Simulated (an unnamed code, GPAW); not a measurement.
# Cutoff, mesh and smearing for 1T-NiO2 bilayer, AA, part 2 of 3

Wanted: a convergence study on the slab 1T-NiO2 bilayer, AA. Where a layer proves gapped, the work function hangs on where the smearing puts the Fermi level, and the band edges take its place.

GPAW 26.7.0 and the unnamed code; unnamed-code plane waves; layer without images along its normal, relaxation of atoms and in-plane cell, with D3(BJ) dispersion (the session's first sound run).

So far. Step 2 (Relaxing the atoms): The relaxation lowered the energy of the cell by 1.24 eV.

### Step 3. Plane waves, PBE

The work function is the vacuum plateau of the electrostatic potential less the Fermi level; a dipole layer lets the two faces have plateaus of their own.

This step: GPAW, PAW setups; slab in vacuum (GPAW 26.7.0).

The cell differs from the one that the last finished run ended in (c 37.559 → 20.354 Å).

run.py

```python
import json
import numpy as np
from ase import Atoms
from gpaw import GPAW, PW

slab = Atoms(
    ['O', 'Ni', 'O', 'O', 'Ni', 'O'],
    positions=[
        [1.40612, 0.81182, 7.00000],
        [0.00000, -0.00000, 7.94572],
        [0.00000, 1.62365, 8.88784],
        [1.40612, 0.81182, 11.46605],
        [-0.00000, 0.00000, 12.40816],
        [0.00000, 1.62365, 13.35388]],
    cell=[[2.81224, 0.0, 0.0], [-1.40612, 2.43547, -0.0], [0.0, 0.0, 20.3539]],
    pbc=[True, True, False])

slab.calc = GPAW(mode=PW(500), xc='PBE', kpts={'size': (12, 12, 1), 'gamma': True},
                 occupations={'name': 'fermi-dirac', 'width': 0.05}, nbands='140%',
                 convergence={'density': 1e-05}, maxiter=200,
                 poissonsolver={'dipolelayer': 'xy'},
                 symmetry={'tolerance': 1e-3}, txt='slab.txt')
result = {}
energy = slab.get_potential_energy()
fermi = slab.calc.get_fermi_level()
v = slab.calc.get_electrostatic_potential().mean((0, 1)) - fermi
n = slab.calc.get_pseudo_density().mean((0, 1))
L = slab.cell[2, 2]
z = np.arange(len(v)) * L / len(v)
low, high = slab.positions[:, 2].min(), slab.positions[:, 2].max()
below, above = np.interp([low - 4.8, high + 4.8], z, v)
slopes = [np.interp(x, z, np.gradient(v, z)) for x in (low - 4.8, high + 4.8)]
eps = np.array([[slab.calc.get_eigenvalues(k, s) for k in range(len(slab.calc.get_ibz_k_points()))]
                for s in range(slab.calc.get_number_of_spins())]) - fermi
top, bottom = eps[eps < 0].max(), eps[eps > 0].min()
dipole = slab.get_dipole_moment()[2]
print(f'energy {energy:.4f} eV, Fermi level {fermi:.4f} eV, dipole {dipole:.5f} e A')
print(f'potential 4.8 A off the faces, from the Fermi level: lower {below:.4f} eV, upper {above:.4f} eV')
print(f'slope of the potential there: lower {slopes[0]:.5f}, upper {slopes[1]:.5f} eV/A')
print(f'nearest levels on the mesh: {top:.4f} and {bottom:.4f} eV')
print('magnetic moment', round(slab.get_magnetic_moment(), 3))
result.update(energy=energy, fermi=fermi, dipole=dipole, below=below, above=above, slopes=slopes, edges=[top, bottom],
              z=z.tolist(), v=v.tolist(), n=n.tolist(), positions=slab.positions.tolist(),
              forces=slab.get_forces(apply_constraint=False).tolist(), moments=slab.get_magnetic_moments().tolist())
json.dump(result, open('result.json', 'w'))
```

Run with:

```bash
> OMP_NUM_THREADS=1 OPENBLAS_NUM_THREADS=1 python run.py
```

What it wrote:

```text
energy -37.5311 eV, Fermi level -2.3855 eV, dipole -0.00020 e A
potential 4.8 A off the faces, from the Fermi level: lower 7.3792 eV, upper 7.3859 eV
slope of the potential there: lower -0.00124, upper 0.00124 eV/A
nearest levels on the mesh: -0.5510 and 0.5406 eV
magnetic moment 0.0
```

This step gave:

- dipole along the normal: -2.02e-4 e·Å
- levels nearest the Fermi level on the mesh: -0.5510, 0.5406 eV from the Fermi level
- upper work function: 7.386 eV
- lower work function: 7.379 eV
- upper ionisation energy: 7.937 eV

The electrostatic potential energy of an electron (without an applied field's), less the Fermi level, planar mean oscillates, so the rows of the table below give means over windows of 1 Å about each position, cut where the curve ends. Its maxima inside the range that stand out by 2 % of the span (Å: eV): 7.4: -9.10, 8.5: -9.21, 10.2: 6.85, 11.8: -9.21, 13.0: -9.09. Its minima: 7.1: -12.5, 7.9: -15.5, 8.8: -12.5, 11.5: -12.5, 12.4: -15.5, 13.3: -12.4.

Table of electrostatic potential energy of an electron (without an applied field's), less the Fermi level, planar mean by z; means over each step:

```tsv
z (Å)	electrostatic potential energy of an electron (without an applied field's), less the Fermi level, planar mean (eV)
0	7.38
1	7.38
2	7.38
3	7.38
4	7.38
5	7.34
6	6.14
7	-7.66
8	-12.6
9	-6.28
10	6.31
11	-0.466
12	-12.1
13	-11.2
14	2.76
15	7.27
16	7.38
17	7.38
18	7.39
19	7.39
20	7.39
```

The pseudo valence density, planar mean by z:

z (Å), pseudo valence density, planar mean (e/Å³) and a bar:
```
      4.5       0.00 
      5.0       0.00 
      5.5       0.01 
      6.0       0.06 #
      6.5       0.41 ####
      7.0       1.08 ###########
      7.5       1.34 ##############
      8.0       2.91 ##############################
      8.5       1.11 ###########
      9.0       0.98 ##########
      9.5       0.26 ###
     10.0       0.05 
     10.5       0.07 #
     11.0       0.46 #####
     11.5       1.07 ###########
     12.0       1.42 ###############
     12.5       2.78 #############################
     13.0       1.04 ###########
     13.5       0.94 ##########
     14.0       0.24 ##
     14.5       0.03 
     15.0       0.00 
     15.5       0.00 
     16.0       0.00
```

Force by atom:

```tsv
atom	x (eV/Å)	y (eV/Å)	z (eV/Å)	size
O1	0.000	0.000	-0.382	0.382
Ni2	0.000	0.000	-0.071	0.071
O3	0.000	0.000	0.294	0.294
O4	0.000	0.000	-0.294	0.294
Ni5	0.000	0.000	0.071	0.071
O6	0.000	0.000	0.382	0.382
```

The layer is gapped, so the Fermi level lies somewhere inside the gap, set by smearing and numerics, and these work functions are no property of the material; the band edges below the vacuum level are. The potential is flat to 0.001 eV/Å where it is read, so the vacuum is wide enough. The geometry is the other program's minimum (found with a dispersion term); here the largest force on a free atom is 0.38 eV/Å.

### Step 4. Cutoff 200

The cutoff limits how sharply the smooth valence waves can vary, which tells mostly near the atoms.

Changes to run.py since step 3:

```diff
@@ -17,3 +17,3 @@
 
-slab.calc = GPAW(mode=PW(500), xc='PBE', kpts={'size': (12, 12, 1), 'gamma': True},
+slab.calc = GPAW(mode=PW(200), xc='PBE', kpts={'size': (12, 12, 1), 'gamma': True},
                  occupations={'name': 'fermi-dirac', 'width': 0.05}, nbands='140%',
```

What it wrote:

```text
energy 52.3075 eV, Fermi level -1.3632 eV, dipole -0.00021 e A
potential 4.8 A off the faces, from the Fermi level: lower 6.7808 eV, upper 6.7878 eV
slope of the potential there: lower -0.03520, upper 0.03521 eV/A
nearest levels on the mesh: -0.4517 and 0.4204 eV
magnetic moment 0.0
```

The run finished. A setting was moved off its sound value on purpose, so it serves as a test and not as the result.

The fault put into the input: a cutoff under that of the base run: the energy of the cell lies 90 eV from the base value, and the gap on the mesh is 0.872 eV against 1.09, and the vacuum potential tilts (ecut = 200).

### Step 5. Cutoff 300

The cutoff limits how sharply the smooth valence waves can vary, which tells mostly near the atoms.

Changes to run.py since step 4:

```diff
@@ -17,3 +17,3 @@
 
-slab.calc = GPAW(mode=PW(200), xc='PBE', kpts={'size': (12, 12, 1), 'gamma': True},
+slab.calc = GPAW(mode=PW(300), xc='PBE', kpts={'size': (12, 12, 1), 'gamma': True},
                  occupations={'name': 'fermi-dirac', 'width': 0.05}, nbands='140%',
```

What it wrote:

```text
energy -11.2001 eV, Fermi level -2.0781 eV, dipole -0.00021 e A
potential 4.8 A off the faces, from the Fermi level: lower 7.1671 eV, upper 7.1739 eV
slope of the potential there: lower -0.01529, upper 0.01529 eV/A
nearest levels on the mesh: -0.5065 and 0.4897 eV
magnetic moment 0.0
```

The run finished. A setting was moved off its sound value on purpose, so it serves as a test and not as the result.

The fault put into the input: a cutoff under that of the base run: the energy of the cell lies 26 eV from the base value, and the gap on the mesh is 0.996 eV against 1.09 (ecut = 300).

Side by side:

```tsv
quantity	this run	sound run	difference
upper work function (eV)	7.1739	7.3859	-0.212
lower work function (eV)	7.1671	7.3792	-0.212
upper ionisation energy (eV)	7.6804	7.9369	-0.257
```

The two runs differ clearly in the upper ionisation energy: 7.68 eV against 7.94 eV.

### Step 6. Cutoff 700: ecut = 700

The cutoff limits how sharply the smooth valence waves can vary, which tells mostly near the atoms.

Changes to run.py since step 5:

```diff
@@ -17,3 +17,3 @@
 
-slab.calc = GPAW(mode=PW(300), xc='PBE', kpts={'size': (12, 12, 1), 'gamma': True},
+slab.calc = GPAW(mode=PW(700), xc='PBE', kpts={'size': (12, 12, 1), 'gamma': True},
                  occupations={'name': 'fermi-dirac', 'width': 0.05}, nbands='140%',
```

What it wrote:

```text
energy -39.1794 eV, Fermi level -2.3914 eV, dipole -0.00020 e A
potential 4.8 A off the faces, from the Fermi level: lower 7.3798 eV, upper 7.3865 eV
slope of the potential there: lower -0.00053, upper 0.00053 eV/A
nearest levels on the mesh: -0.5541 and 0.5442 eV
magnetic moment 0.0
```

Numbers from this step:

* dipole along the normal: -2.01e-4 e·Å
* levels nearest the Fermi level on the mesh: -0.5541, 0.5442 eV from the Fermi level
* lower work function: 7.380 eV
* upper ionisation energy: 7.941 eV

The electrostatic potential energy of an electron (without an applied field's), less the Fermi level, planar mean oscillates, so the rows of the table below give means over windows of 0.5 Å about each position, cut where the curve ends. Its maxima inside the range that stand out by 2 % of the span (Å: eV): 7.41: -9.09, 8.47: -9.22, 10.18: 6.85, 11.89: -9.22, 12.95: -9.08. Its minima: 7.08: -12.4, 7.98: -15.4, 8.87: -12.4, 11.48: -12.4, 12.38: -15.4, 13.27: -12.4.

Table of electrostatic potential energy of an electron (without an applied field's), less the Fermi level, planar mean by z; means over each step:

```tsv
z (Å)	electrostatic potential energy of an electron (without an applied field's), less the Fermi level, planar mean (eV)
0.0	7.38
0.5	7.38
1.0	7.38
1.5	7.38
2.0	7.38
2.5	7.38
3.0	7.38
3.5	7.38
4.0	7.38
4.5	7.37
5.0	7.36
5.5	7.25
6.0	6.56
6.5	1.86
7.0	-10.3
7.5	-10.6
8.0	-14.4
8.5	-10.3
9.0	-8.39
9.5	3.66
10.0	6.65
10.5	6.32
11.0	1.05
11.5	-10.6
12.0	-10.9
12.5	-14.2
13.0	-10.2
13.5	-7.57
14.0	4.20
14.5	6.91
15.0	7.31
15.5	7.37
16.0	7.38
16.5	7.38
17.0	7.39
17.5	7.39
18.0	7.39
18.5	7.39
19.0	7.39
19.5	7.39
20.0	7.39
```

Table of pseudo valence density, planar mean by z:

```tsv
z (Å)	pseudo valence density, planar mean (e/Å³)
4.5	2.3e-4
5.0	0.00133
5.5	0.00828
6.0	0.0572
6.5	0.399
7.0	1.09
7.5	1.28
8.0	2.97
8.5	1.09
9.0	0.998
9.5	0.272
10.0	0.0471
10.5	0.0729
11.0	0.456
11.5	1.08
12.0	1.44
12.5	2.84
13.0	1.06
13.5	0.963
14.0	0.229
14.5	0.0317
15.0	0.00475
15.5	7.8e-4
16.0	1.4e-4
```

Force by atom:

```tsv
atom	x (eV/Å)	y (eV/Å)	z (eV/Å)	size
O1	0.000	0.000	-0.319	0.319
Ni2	0.000	0.000	-0.070	0.070
O3	0.000	0.000	0.263	0.263
O4	0.000	0.000	-0.263	0.263
Ni5	0.000	0.000	0.070	0.070
O6	0.000	0.000	0.319	0.319
```

The highest filled level lies 0.554 eV under the Fermi level, so the ionisation energy from the upper face is 7.386 + 0.554 = 7.941 eV, against 7.937 eV in the base run.

### Step 7. K mesh 4×4

The mesh in the plane samples the bands: a metal's Fermi level needs it dense, and band edges must lie on it.

Changes to run.py since step 6:

```diff
@@ -17,3 +17,3 @@
 
-slab.calc = GPAW(mode=PW(700), xc='PBE', kpts={'size': (12, 12, 1), 'gamma': True},
+slab.calc = GPAW(mode=PW(500), xc='PBE', kpts={'size': (4, 4, 1), 'gamma': True},
                  occupations={'name': 'fermi-dirac', 'width': 0.05}, nbands='140%',
```

What it wrote:

```text
energy -37.4872 eV, Fermi level -2.4812 eV, dipole -0.00020 e A
potential 4.8 A off the faces, from the Fermi level: lower 7.4699 eV, upper 7.4766 eV
slope of the potential there: lower -0.00123, upper 0.00123 eV/A
nearest levels on the mesh: -0.5622 and 0.6367 eV
magnetic moment 0.0
```

The run finished with changed settings (kpts = [4, 4]); it serves as a test.

The two runs compared:

```tsv
quantity	this run	sound run	difference
upper work function (eV)	7.4766	7.3859	0.0907
lower work function (eV)	7.4699	7.3792	0.0907
upper ionisation energy (eV)	8.0388	7.9369	0.102
```

One result that differs is the upper ionisation energy, 8.04 eV against 7.94 eV.

### Step 8. K mesh 7×7

The mesh in the plane samples the bands: a metal's Fermi level needs it dense, and band edges must lie on it.

Changes to run.py since step 7:

```diff
@@ -17,3 +17,3 @@
 
-slab.calc = GPAW(mode=PW(500), xc='PBE', kpts={'size': (4, 4, 1), 'gamma': True},
+slab.calc = GPAW(mode=PW(500), xc='PBE', kpts={'size': (7, 7, 1), 'gamma': True},
                  occupations={'name': 'fermi-dirac', 'width': 0.05}, nbands='140%',
```

What it wrote:

```text
energy -37.5302 eV, Fermi level -2.4013 eV, dipole -0.00020 e A
potential 4.8 A off the faces, from the Fermi level: lower 7.3949 eV, upper 7.4016 eV
slope of the potential there: lower -0.00123, upper 0.00123 eV/A
nearest levels on the mesh: -0.5348 and 0.5340 eV
magnetic moment 0.0
```

The run finished with changed settings (kpts = [7, 7]); it serves as a test.

The two runs compared:

```tsv
quantity	this run	sound run	difference
upper work function (eV)	7.4016	7.3859	0.0156
lower work function (eV)	7.3949	7.3792	0.0156
upper ionisation energy (eV)	7.9364	7.9369	-5.7e-4
```

### Step 9. K mesh 18×18: kpts = [18, 18]

The mesh in the plane samples the bands: a metal's Fermi level needs it dense, and band edges must lie on it.

Changes to run.py since step 8:

```diff
@@ -17,3 +17,3 @@
 
-slab.calc = GPAW(mode=PW(500), xc='PBE', kpts={'size': (7, 7, 1), 'gamma': True},
+slab.calc = GPAW(mode=PW(500), xc='PBE', kpts={'size': (18, 18, 1), 'gamma': True},
                  occupations={'name': 'fermi-dirac', 'width': 0.05}, nbands='140%',
```

What it wrote:

```text
energy -37.5334 eV, Fermi level -2.3866 eV, dipole -0.00020 e A
potential 4.8 A off the faces, from the Fermi level: lower 7.3804 eV, upper 7.3871 eV
slope of the potential there: lower -0.00124, upper 0.00124 eV/A
nearest levels on the mesh: -0.5503 and 0.5145 eV
magnetic moment 0.0
```

Numbers from this step:

```yaml
dipole_along_the_normal: -2.02e-4 e·Å
levels_nearest_the_fermi_level_on_the_mesh: -0.5503, 0.5145 eV from the Fermi level
upper_work_function: 7.387 eV
upper_ionisation_energy: 7.937 eV
```

The highest filled level lies 0.550 eV under the Fermi level, so the ionisation energy from the upper face is 7.387 + 0.550 = 7.937 eV, against 7.937 eV in the base run.

### Step 10. Scheme Marzari-Vanderbilt, smearing 0.2

Smearing changes the occupations near the Fermi level, and with them the level itself. Smearing helps the SCF of a metal converge, but it blurs occupations at band edges near the Fermi level.

Changes to run.py since step 9:

```diff
@@ -17,4 +17,4 @@
 
-slab.calc = GPAW(mode=PW(500), xc='PBE', kpts={'size': (18, 18, 1), 'gamma': True},
-                 occupations={'name': 'fermi-dirac', 'width': 0.05}, nbands='140%',
+slab.calc = GPAW(mode=PW(500), xc='PBE', kpts={'size': (12, 12, 1), 'gamma': True},
+                 occupations={'name': 'marzari-vanderbilt', 'width': 0.2}, nbands='140%',
                  convergence={'density': 1e-05}, maxiter=200,
```

What it wrote:

```text
energy -37.5224 eV, Fermi level -2.8657 eV, dipole -0.00020 e A
potential 4.8 A off the faces, from the Fermi level: lower 7.8637 eV, upper 7.8704 eV
slope of the potential there: lower -0.00124, upper 0.00124 eV/A
nearest levels on the mesh: -0.0802 and 1.0161 eV
magnetic moment 0.0
```

This step gave:

```yaml
levels_nearest_the_fermi_level_on_the_mesh: -0.08020, 1.016 eV from the Fermi level
upper_work_function: 7.870 eV
lower_work_function: 7.864 eV
```

The electrostatic potential energy of an electron (without an applied field's), less the Fermi level, planar mean oscillates, so the rows of the table below give means over windows of 0.5 Å about each position, cut where the curve ends. Its maxima inside the range that stand out by 2 % of the span (Å: eV): 7.37: -8.62, 8.53: -8.74, 10.18: 7.31, 11.82: -8.74, 12.99: -8.61. Its minima: 7.08: -12.0, 7.95: -15.0, 8.82: -12.1, 11.53: -12.1, 12.41: -15.0, 13.28: -12.0.

Table of electrostatic potential energy of an electron (without an applied field's), less the Fermi level, planar mean by z; means over each step:

```tsv
z (Å)	electrostatic potential energy of an electron (without an applied field's), less the Fermi level, planar mean (eV)
0.0	7.87
0.5	7.87
1.0	7.86
1.5	7.86
2.0	7.86
2.5	7.86
3.0	7.86
3.5	7.86
4.0	7.86
4.5	7.86
5.0	7.84
5.5	7.73
6.0	7.02
6.5	2.26
7.0	-9.71
7.5	-10.1
8.0	-13.9
8.5	-9.80
9.0	-7.90
9.5	4.09
10.0	7.10
10.5	6.77
11.0	1.51
11.5	-10.2
12.0	-10.5
12.5	-13.6
13.0	-9.75
13.5	-7.08
14.0	4.65
14.5	7.39
15.0	7.79
15.5	7.85
16.0	7.86
16.5	7.87
17.0	7.87
17.5	7.87
18.0	7.87
18.5	7.87
19.0	7.87
19.5	7.87
20.0	7.87
```

The highest filled level lies 0.0802 eV under the Fermi level, so the ionisation energy from the upper face is 7.870 + 0.0802 = 7.951 eV, against 7.937 eV in the base run.

### Step 11. The ladder

The runs compared:

```tsv
no.	run	upper work function (eV)	lower work function (eV)
1	pw	7.386	7.379
2	cutoff 700	7.386	7.380
3	k mesh 18×18	7.387	7.380
4	scheme Marzari-Vanderbilt, smearing 0.2	7.870	7.864
```

[end of part 2 of 3]

[Logs are printed without paths, hosts, clocks, repeated set-up lines and the standing remarks that a program may print on its own settings, such as how far it seeks lower states.]

[Hosts, paths, dates, database ids (printed as entryN), source tags and the programs' standing remarks are cut or masked in the printed files.]
